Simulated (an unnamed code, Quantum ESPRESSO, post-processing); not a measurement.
# Mo2CO2 MXene, 1 layer in a field-effect set-up, part 6 of 8

Aim: where the induced charge goes and how the bands change when Mo2CO2 MXene, 1 layer is doped by a gate.

Quantum ESPRESSO 7.5; plane-wave DFT, PBE, GBRV ultrasoft pseudopotentials; geometry by the unnamed code with PAW datasets.

So far. Step 8 (Density by pp.x): The density integrates to 44.016 electrons, as the 44.02 of the input ask. Step 14 (Bands along a path: charge -0.0475 e against a gate): By band count these two levels touch or overlap: there is no gap, and they are no band edges.

**16. SCF with pw.x: charge -0.0951 e against a gate**

The input, g3.in:

```
&control
  prefix = 'g3'
  outdir = './out'
  pseudo_dir = './pseudo'
  calculation = 'scf'
  tprnfor = .true.
  tefield = .true.
  dipfield = .true.
  gate = .true.
/
&system
  ibrav = 0
  nat = 5
  ntyp = 3
  ecutwfc = 40
  ecutrho = 200
  occupations = 'smearing'
  smearing = 'fd'
  degauss = 0.004
  edir = 3
  emaxpos = 0.206711
  eopreg = 0.01
  eamp = 0.0
  zgate = 0.218711
  block = .true.
  block_1 = 0.143293
  block_2 = 0.294128
  block_height = 2.0
  tot_charge = -0.0951
  nbnd = 28
/
&electrons
  conv_thr = 1e-07
  mixing_beta = 0.4
  electron_maxstep = 120
  mixing_mode = 'local-TF'
  startingpot = 'file'
/
ATOMIC_SPECIES
  O   15.9990  o_pbe_v1.2.uspp.F.UPF
  Mo  95.9500  mo_pbe_v1.uspp.F.UPF
  C   12.0110  c_pbe_v1.2.uspp.F.UPF
CELL_PARAMETERS angstrom
  3.09197531164812 0.00000000000000 -0.00000000000000
  -1.54598765582406 2.67772916776157 -0.00000000000000
  -0.00000000000000 -0.00000000000000 26.51903931870000
ATOMIC_POSITIONS crystal
  O   0.333333333333 0.666666666667 0.415662055325
  Mo  0.666666666667 0.333333333333 0.457851865078
  C   -0.000000000000 -0.000000000000 0.500000000714
  Mo  0.333333333333 0.666666666667 0.542148131529
  O   0.666666666667 0.333333333333 0.584337947354
K_POINTS automatic
  12 12 1 0 0 0
```

Run with:

```sh
> cp -r out/g2.save out/g3.save
> OMP_NUM_THREADS=1 mpirun -n 4 pw.x -nk 4 -in g3.in > g3.out
```

The program printed:

```text
[banner, memory and clock lines left out]
Program PWSCF v.7.5 starts
[...]
Message from routine setup:
[...]
number of electrons       =        44.10
     number of Kohn-Sham states=           28
     kinetic-energy cutoff     =      40.0000  Ry
     charge density cutoff     =     200.0000  Ry
[...]
number of k points=    19  Fermi-Dirac smearing, width (Ry)=  0.0040
[...]
Dense  grid:    70743 G-vectors     FFT dimensions: (  27,  27, 225)
[...]
The initial density is read from file :
[...]
negative rho (up, down):  5.902E-03 0.000E+00
[...]
Starting wfcs are   38 randomized atomic wfcs
[...]
negative rho (up, down):  7.295E-03 0.000E+00
[...]
estimated scf accuracy    <       1.57038029 Ry
[...]
negative rho (up, down):  9.496E-03 0.000E+00
[...]
estimated scf accuracy    <       0.12970183 Ry
[...]
negative rho (up, down):  1.404E-02 0.000E+00
[...]
estimated scf accuracy    <       0.04560139 Ry
[...]
negative rho (up, down):  1.578E-02 0.000E+00
[...]
estimated scf accuracy    <       0.00490082 Ry
[...]
negative rho (up, down):  1.451E-02 0.000E+00
[...]
estimated scf accuracy    <       0.00133118 Ry
[...]
negative rho (up, down):  1.208E-02 0.000E+00
[...]
estimated scf accuracy    <       0.00094102 Ry
[...]
negative rho (up, down):  1.020E-02 0.000E+00
[...]
estimated scf accuracy    <       0.00038644 Ry
[...]
negative rho (up, down):  9.289E-03 0.000E+00
[...]
estimated scf accuracy    <       0.00029337 Ry
[...]
negative rho (up, down):  8.218E-03 0.000E+00
[...]
estimated scf accuracy    <       0.00017501 Ry
[...]
negative rho (up, down):  7.580E-03 0.000E+00
[...]
estimated scf accuracy    <       0.00014621 Ry
[...]
negative rho (up, down):  7.331E-03 0.000E+00
[...]
estimated scf accuracy    <       0.00006621 Ry
[...]
negative rho (up, down):  6.499E-03 0.000E+00
[...]
estimated scf accuracy    <       0.00005778 Ry
[...]
negative rho (up, down):  6.330E-03 0.000E+00
[...]
estimated scf accuracy    <       0.00002037 Ry
[...]
negative rho (up, down):  6.218E-03 0.000E+00
[...]
estimated scf accuracy    <       0.00001865 Ry
[...]
negative rho (up, down):  5.995E-03 0.000E+00
[...]
estimated scf accuracy    <       0.00001534 Ry
[...]
negative rho (up, down):  5.912E-03 0.000E+00
[...]
estimated scf accuracy    <       0.00000339 Ry
[...]
negative rho (up, down):  5.870E-03 0.000E+00
[...]
estimated scf accuracy    <       0.00000119 Ry
[...]
negative rho (up, down):  5.860E-03 0.000E+00
[...]
estimated scf accuracy    <       0.00000059 Ry
[...]
negative rho (up, down):  5.850E-03 0.000E+00
[...]
Total length         49.6126 bohr
[...]
estimated scf accuracy    <       0.00000032 Ry
[...]
negative rho (up, down):  5.780E-03 0.000E+00
[...]
Computed dipole along edir(3) :
[...]
Dipole               -0.8370 Ry au,         -2.1273 Debye
        Dipole field         -0.0071 Ry au,
        Potential amp.        0.7043 Ry
        Total length         49.6126 bohr
[...]
the Fermi energy is     0.0827 ev
!    total energy              =    -369.65720731 Ry
     estimated scf accuracy    <       0.00000010 Ry
     smearing contrib. (-TS)   =      -0.00148698 Ry
     internal energy E=F+TS    =    -369.65572033 Ry
[...]
one-electron contribution =   -4448.92701587 Ry
     hartree contribution      =    2228.07880832 Ry
     xc contribution           =     -56.91682296 Ry
     ewald contribution        =    1925.81560906 Ry
     electric field correction =       0.00594090 Ry
     gate field correction     =     -17.71223977 Ry
     convergence has been achieved in  20 iterations
     negative rho (up, down):  5.780E-03 0.000E+00
[...]
Total force =     0.036075     Total SCF correction =     0.000919
[...]
```

This step gave:

```
Fermi energy : 0.0827 eV
```

**17. Density by pp.x**

The input, g3.rho.in:

```
&inputpp
  prefix = 'g3'
  outdir = './out'
  filplot = 'g3.rho.dat'
  plot_num = 0
/
```

Run with:

```sh
> OMP_NUM_THREADS=1 mpirun -n 4 pp.x -in g3.rho.in > g3.rho.out
```

Numbers from this step:

| Item | Value |
| --- | --- |
| electrons by integration | 44.10 e |

**18. Electrostatic potential**

The input, g3.pot.in:

```
&inputpp
  prefix = 'g3'
  outdir = './out'
  filplot = 'g3.pot.dat'
  plot_num = 11
/
```

Run with:

```sh
> OMP_NUM_THREADS=1 mpirun -n 4 pp.x -in g3.pot.in > g3.pot.out
```

Each curve counts from the Fermi level of its own run.

The runs together. Table of potential energy by z:

```tsv
z (Å)	1.9×10¹³ electrons per cm² (eV)	5.7×10¹³ electrons per cm² (eV)	1.15×10¹⁴ electrons per cm² (eV)
0.0	6.35	6.34	6.32
0.5	6.35	6.34	6.32
1.0	6.35	6.34	6.32
1.5	6.35	6.34	6.32
2.0	6.35	6.34	6.32
2.5	6.35	6.34	6.32
3.0	6.35	6.34	6.32
3.5	6.35	6.34	6.32
4.0	26.9	26.9	26.8
4.5	33.6	33.6	33.5
5.0	33.6	33.6	33.5
5.5	33.3	32.8	32.1
6.0	32.0	28.9	24.3
6.5	32.2	29.4	25.3
7.0	32.3	29.9	26.3
7.5	32.0	29.9	26.8
8.0	5.47	3.75	1.21
8.5	5.64	4.26	2.24
9.0	5.80	4.76	3.25
9.5	5.88	5.17	4.14
10.0	5.54	5.12	4.51
10.5	2.25	2.04	1.72
11.0	-8.14	-8.23	-8.39
11.5	-12.0	-12.0	-12.1
12.0	-28.5	-28.5	-28.6
12.5	-22.1	-22.1	-22.2
13.0	-11.7	-11.7	-11.7
13.5	-11.7	-11.7	-11.7
14.0	-21.4	-21.4	-21.5
14.5	-29.0	-29.0	-29.0
15.0	-12.3	-12.3	-12.4
15.5	-8.31	-8.32	-8.34
16.0	1.99	1.98	1.96
16.5	5.72	5.71	5.68
17.0	6.25	6.24	6.21
17.5	6.34	6.32	6.30
18.0	6.35	6.34	6.31
18.5	6.35	6.34	6.32
19.0	6.35	6.34	6.32
19.5	6.35	6.34	6.32
20.0	6.35	6.34	6.32
20.5	6.35	6.34	6.32
21.0	6.35	6.34	6.32
21.5	6.35	6.34	6.32
22.0	6.35	6.34	6.32
22.5	6.35	6.34	6.32
23.0	6.35	6.34	6.32
23.5	6.35	6.34	6.32
24.0	6.35	6.34	6.32
24.5	6.35	6.34	6.32
25.0	6.35	6.34	6.32
25.5	6.35	6.34	6.32
26.0	6.35	6.34	6.32
```

**19. Band structure: charge -0.0951 e against a gate**

The input, g3.bands.in:

```
&control
  prefix = 'g3.bands'
  outdir = './out'
  pseudo_dir = './pseudo'
  calculation = 'bands'
  tefield = .true.
  dipfield = .true.
  gate = .true.
/
&system
  ibrav = 0
  nat = 5
  ntyp = 3
  ecutwfc = 40
  ecutrho = 200
  occupations = 'smearing'
  smearing = 'fd'
  degauss = 0.004
  edir = 3
  emaxpos = 0.206711
  eopreg = 0.01
  eamp = 0.0
  zgate = 0.218711
  block = .true.
  block_1 = 0.143293
  block_2 = 0.294128
  block_height = 2.0
  tot_charge = -0.0951
  nbnd = 28
/
&electrons
  conv_thr = 1e-07
  mixing_beta = 0.4
  electron_maxstep = 120
  mixing_mode = 'local-TF'
/
ATOMIC_SPECIES
  O   15.9990  o_pbe_v1.2.uspp.F.UPF
  Mo  95.9500  mo_pbe_v1.uspp.F.UPF
  C   12.0110  c_pbe_v1.2.uspp.F.UPF
CELL_PARAMETERS angstrom
  3.09197531164812 0.00000000000000 -0.00000000000000
  -1.54598765582406 2.67772916776157 -0.00000000000000
  -0.00000000000000 -0.00000000000000 26.51903931870000
ATOMIC_POSITIONS crystal
  O   0.333333333333 0.666666666667 0.415662055325
  Mo  0.666666666667 0.333333333333 0.457851865078
  C   -0.000000000000 -0.000000000000 0.500000000714
  Mo  0.333333333333 0.666666666667 0.542148131529
  O   0.666666666667 0.333333333333 0.584337947354
K_POINTS crystal_b
4
  0.0000000000 0.0000000000 0.0000000000 14
  0.5000000000 0.0000000000 0.0000000000 14
  0.3333333333 0.3333333333 0.0000000000 14
  0.0000000000 0.0000000000 0.0000000000 1
```

Run with:

```sh
> cp -r out/g3.save out/g3.bands.save
> cp out/g3.xml out/g3.bands.xml
> OMP_NUM_THREADS=1 mpirun -n 4 pw.x -nk 4 -in g3.bands.in > g3.bands.out
```

The program printed:

```text
[banner, memory and clock lines left out]
Program PWSCF v.7.5 starts
[citation notice left out]

[...]
Message from routine setup:
[...]
bravais-lattice index     =            0
     lattice parameter (alat)  =       5.8430  a.u.
     unit-cell volume          =    1481.6890 (a.u.)^3
     number of atoms/cell      =            5
     number of atomic types    =            3
     number of electrons       =        44.10
     number of Kohn-Sham states=           28
     kinetic-energy cutoff     =      40.0000  Ry
     charge density cutoff     =     200.0000  Ry
     Exchange-correlation= SLA  PW   PBE  PBE
                           (   1   4   3   4   0   0   0)

[...]
PseudoPot. # 1 for O  read from file:
     ./pseudo/o_pbe_v1.2.uspp.F.UPF
     Pseudo is Ultrasoft + core correction, Zval =  6.0
     Generated by new atomic code, or converted to UPF format
     Using radial grid of  737 points,  5 beta functions with:
                l(1) =   0
                l(2) =   0
                l(3) =   1
                l(4) =   1
                l(5) =   2
     Q(r) pseudized with  8 coefficients,  rinner =    0.900   0.900   0.900
                                                       0.900   0.900

     PseudoPot. # 2 for Mo read from file:
     ./pseudo/mo_pbe_v1.uspp.F.UPF
     Pseudo is Ultrasoft + core correction, Zval = 14.0
     Generated by new atomic code, or converted to UPF format
     Using radial grid of  889 points,  6 beta functions with:
                l(1) =   0
                l(2) =   0
                l(3) =   1
                l(4) =   1
                l(5) =   2
                l(6) =   2
     Q(r) pseudized with  6 coefficients,  rinner =    1.000   1.000   1.000
                                                       1.000   1.000

     PseudoPot. # 3 for C  read from file:
     ./pseudo/c_pbe_v1.2.uspp.F.UPF
     Pseudo is Ultrasoft + core correction, Zval =  4.0
     Generated by new atomic code, or converted to UPF format
     Using radial grid of  721 points,  4 beta functions with:
                l(1) =   0
                l(2) =   0
                l(3) =   1
                l(4) =   1
     Q(r) pseudized with  8 coefficients,  rinner =    1.100   1.100   1.100

     atomic species   valence    mass     pseudopotential
     O                 6.00    15.99900     O ( 1.00)
     Mo               14.00    95.95000     Mo( 1.00)
     C                 4.00    12.01100     C ( 1.00)

      6 Sym. Ops. (no inversion) found

                                    s                        frac. trans.

      isym =  1     identity

 cryst.   s( 1) = (     1          0          0      )
                  (     0          1          0      )
                  (     0          0          1      )

 cart.    s( 1) = (  1.0000000 -0.0000000  0.0000000 )
                  (  0.0000000  1.0000000  0.0000000 )
                  (  0.0000000  0.0000000  1.0000000 )

      isym =  2     120 deg rotation - cryst. axis [0,0,1]

 cryst.   s( 2) = (     0          1          0      )
                  (    -1         -1          0      )
                  (     0          0          1      )

 cart.    s( 2) = ( -0.5000000 -0.8660254  0.0000000 )
                  (  0.8660254 -0.5000000  0.0000000 )
                  (  0.0000000  0.0000000  1.0000000 )

      isym =  3     120 deg rotation - cryst. axis [0,0,-1]

 cryst.   s( 3) = (    -1         -1          0      )
                  (     1          0          0      )
                  (     0          0          1      )

 cart.    s( 3) = ( -0.5000000  0.8660254  0.0000000 )
                  ( -0.8660254 -0.5000000  0.0000000 )
                  (  0.0000000  0.0000000  1.0000000 )

      isym =  4     inv. 180 deg rotation - cart. axis [1,0,0]

 cryst.   s( 4) = (    -1          0          0      )
                  (     1          1          0      )
                  (     0          0          1      )

 cart.    s( 4) = ( -1.0000000 -0.0000000  0.0000000 )
                  (  0.0000000  1.0000000  0.0000000 )
                  (  0.0000000  0.0000000  1.0000000 )

      isym =  5     inv. 180 deg rotation - cryst. axis [0,1,0]

 cryst.   s( 5) = (     1          1          0      )
                  (     0         -1          0      )
                  (     0          0          1      )

 cart.    s( 5) = (  0.5000000  0.8660254  0.0000000 )
                  (  0.8660254 -0.5000000  0.0000000 )
                  (  0.0000000  0.0000000  1.0000000 )

      isym =  6     inv. 180 deg rotation - cryst. axis [1,1,0]

 cryst.   s( 6) = (     0         -1          0      )
                  (    -1          0          0      )
                  (     0          0          1      )

 cart.    s( 6) = (  0.5000000 -0.8660254  0.0000000 )
                  ( -0.8660254 -0.5000000  0.0000000 )
                  (  0.0000000  0.0000000  1.0000000 )

[...]
number of k points=    43  Fermi-Dirac smearing, width (Ry)=  0.0040
[...]
Dense  grid:    70743 G-vectors     FFT dimensions: (  27,  27, 225)

     Smooth grid:    50739 G-vectors     FFT dimensions: (  24,  24, 216)

     Adding charged plate to compensate the charge of the system - add_gatefield
     see PRB 89, 245406 (2014), works only for 2D systems perpendicular to z
                                i.e. 3rd lattice vector is (0,0,c)

        prefactor of the potential in [Ha a.u.]:    -0.020210
               position of the gate within cell:     0.21871
         ion-gate + gate-gate contribution to the total energy:   -17.712240
                         gate-gate contribution:     0.016053

        Adding potential to prevent charge spilling into region of the gate
        Potential is linearly increased and decreased within the first/last eopreg of block_size
        block_size =  0.15083 in units of unit cell length
        block_height =  2.00000 in Ry

     The potential is recalculated from file :
     ./out/g3.bands.save/charge-density

     negative rho (up, down):  5.780E-03 0.000E+00

     Adding external electric field

     Computed dipole along edir(3) :
        Elec. dipole         -3.9720 Ry au,        -10.0958 Debye
        Ion. dipole          -3.9791 Ry au,        -10.1139 Debye
        Dipole               -0.8370 Ry au,         -2.1273 Debye
        Dipole field         -0.0071 Ry au,

        Potential amp.        0.7043 Ry
        Total length         49.6126 bohr

     Starting wfcs are   38 randomized atomic wfcs

     Band Structure Calculation
     Davidson diagonalization with overlap

     Computing kpt #:     1  of    11 on this pool

     Computing kpt #:     2  of    11 on this pool

     Computing kpt #:     3  of    11 on this pool

     Computing kpt #:     4  of    11 on this pool

     Computing kpt #:     5  of    11 on this pool

     Computing kpt #:     6  of    11 on this pool

     Computing kpt #:     7  of    11 on this pool

     Computing kpt #:     8  of    11 on this pool

     Computing kpt #:     9  of    11 on this pool

     Computing kpt #:    10  of    11 on this pool

     Computing kpt #:    11  of    11 on this pool

     ethr =  2.27E-10,  avg # of iterations = 32.2

     End of band structure calculation

          k = 0.0000 0.0000 0.0000 (  6311 PWs)   bands (ev):

   -62.4685 -62.3602 -36.8689 -36.3112 -36.3112 -36.2691 -36.2158 -36.2158
   -19.0335 -18.7571 -12.5405  -7.7581  -6.8214  -6.8214  -5.1117  -5.1117
    -4.7615  -2.4606  -2.2776  -2.2776  -2.2388  -2.2388  -0.5707   0.3583
     0.3583   1.8908   1.9630   1.9630

          k = 0.0357 0.0206 0.0000 (  6287 PWs)   bands (ev):

   -62.4675 -62.3598 -36.8667 -36.3279 -36.3138 -36.2600 -36.2219 -36.2163
   -19.0259 -18.7517 -12.5441  -7.7352  -6.8195  -6.8042  -5.1551  -5.1026
    -4.7304  -2.6306  -2.5807  -2.4233  -1.9773  -1.9349  -0.5713   0.3740
     0.3886   1.9087   1.9416   1.9702

[...]
```

Read from the output:

* valence top, on the run's zero: 0.3514 eV
* conduction bottom, on the run's zero: -0.5713 eV

Band numbers count within the set of bands kept for display. Electronic bands along the path, in eV, zero at the Fermi level; # counts the bands kept:

```tsv
point	#8	#9	#10	#11	#12	#13	#14	#15
Γ	-2.36	-2.36	-2.32	-2.32	-0.65	0.28	0.28	1.81
halfway	-3.76	-2.94	-2.05	-0.70	0.35	0.72	1.23	1.72
M	-3.22	-2.90	-2.31	0.27	0.27	1.17	1.26	1.77
halfway	-4.12	-3.22	-1.57	0.02	0.04	1.27	1.39	1.93
K	-4.14	-4.04	-0.64	-0.51	-0.51	1.41	1.46	2.06
halfway	-3.88	-3.09	-1.63	-0.92	0.60	1.01	1.30	1.68
Γ	-2.36	-2.36	-2.32	-2.32	-0.65	0.28	0.28	1.81
```

By band count these two levels touch or overlap: there is no gap, and they are no band edges.

**20. Induced charge**

The planar mean oscillates, so the rows of the table below give means over windows of 0.5 Å about each position, cut where the curve ends. Its maxima inside the range that stand out by 2 % of the span (Å: e/Å³): 10.37: 0.00746, 11.20: 0.00438, 12.14: 0.00252, 12.85: 6.3e-4, 14.38: 8.2e-4. Its minima: 10.84: 0.00331, 11.79: -6.2e-4, 12.49: -4.0e-4, 13.91: -4.2e-4, 14.73: -2.8e-4.

Planar mean against z; means over each step:

```tsv
z (Å)	planar mean (e/Å³)
6.5	-3.3e-7
7.0	-8.2e-7
7.5	6.7e-6
8.0	8.2e-5
8.5	3.2e-4
9.0	9.4e-4
9.5	0.00245
10.0	0.00546
10.5	0.00646
11.0	0.00380
11.5	0.00168
12.0	0.00113
12.5	2.7e-4
13.0	5.5e-4
13.5	-5.8e-5
14.0	-2.3e-4
14.5	3.5e-4
15.0	-1.1e-4
15.5	-1.0e-4
16.0	-3.6e-5
16.5	2.6e-6
17.0	1.7e-6
17.5	2.8e-7
```

The running integral, electrons below z by z:

```tsv
z (Å)	running integral, electrons below z (e/Å²)
7.5	-2.0e-7
8.0	1.9e-5
8.5	1.2e-4
9.0	4.3e-4
9.5	0.00129
10.0	0.00337
10.5	0.00686
11.0	0.00897
11.5	0.0106
12.0	0.0107
12.5	0.0113
13.0	0.0115
13.5	0.0116
14.0	0.0114
14.5	0.0116
15.0	0.0116
15.5	0.0115
16.0	0.0115
16.5	0.0115
17.0	0.0115
17.5	0.0115
18.0	0.0115
18.5	0.0115
19.0	0.0115
19.5	0.0115
20.0	0.0115
20.5	0.0115
21.0	0.0115
21.5	0.0115
22.0	0.0115
22.5	0.0115
23.0	0.0115
23.5	0.0115
24.0	0.0115
24.5	0.0115
25.0	0.0115
25.5	0.0115
26.0	0.0115
```

[end of part 6 of 8]

[Logs are printed without paths, hosts, clocks, repeated set-up lines and the standing remarks that a program may print on its own settings, such as how far it seeks lower states.]

[Hosts, paths, dates, database ids (printed as entryN), source tags and the programs' standing remarks are cut or masked in the printed files.]

[Maps of the electrostatic potential energy from the unnamed code leave out the sawtooth potential of an applied field or a dipole correction, so their vacuum need not be flat; planar profiles and work functions include it.]
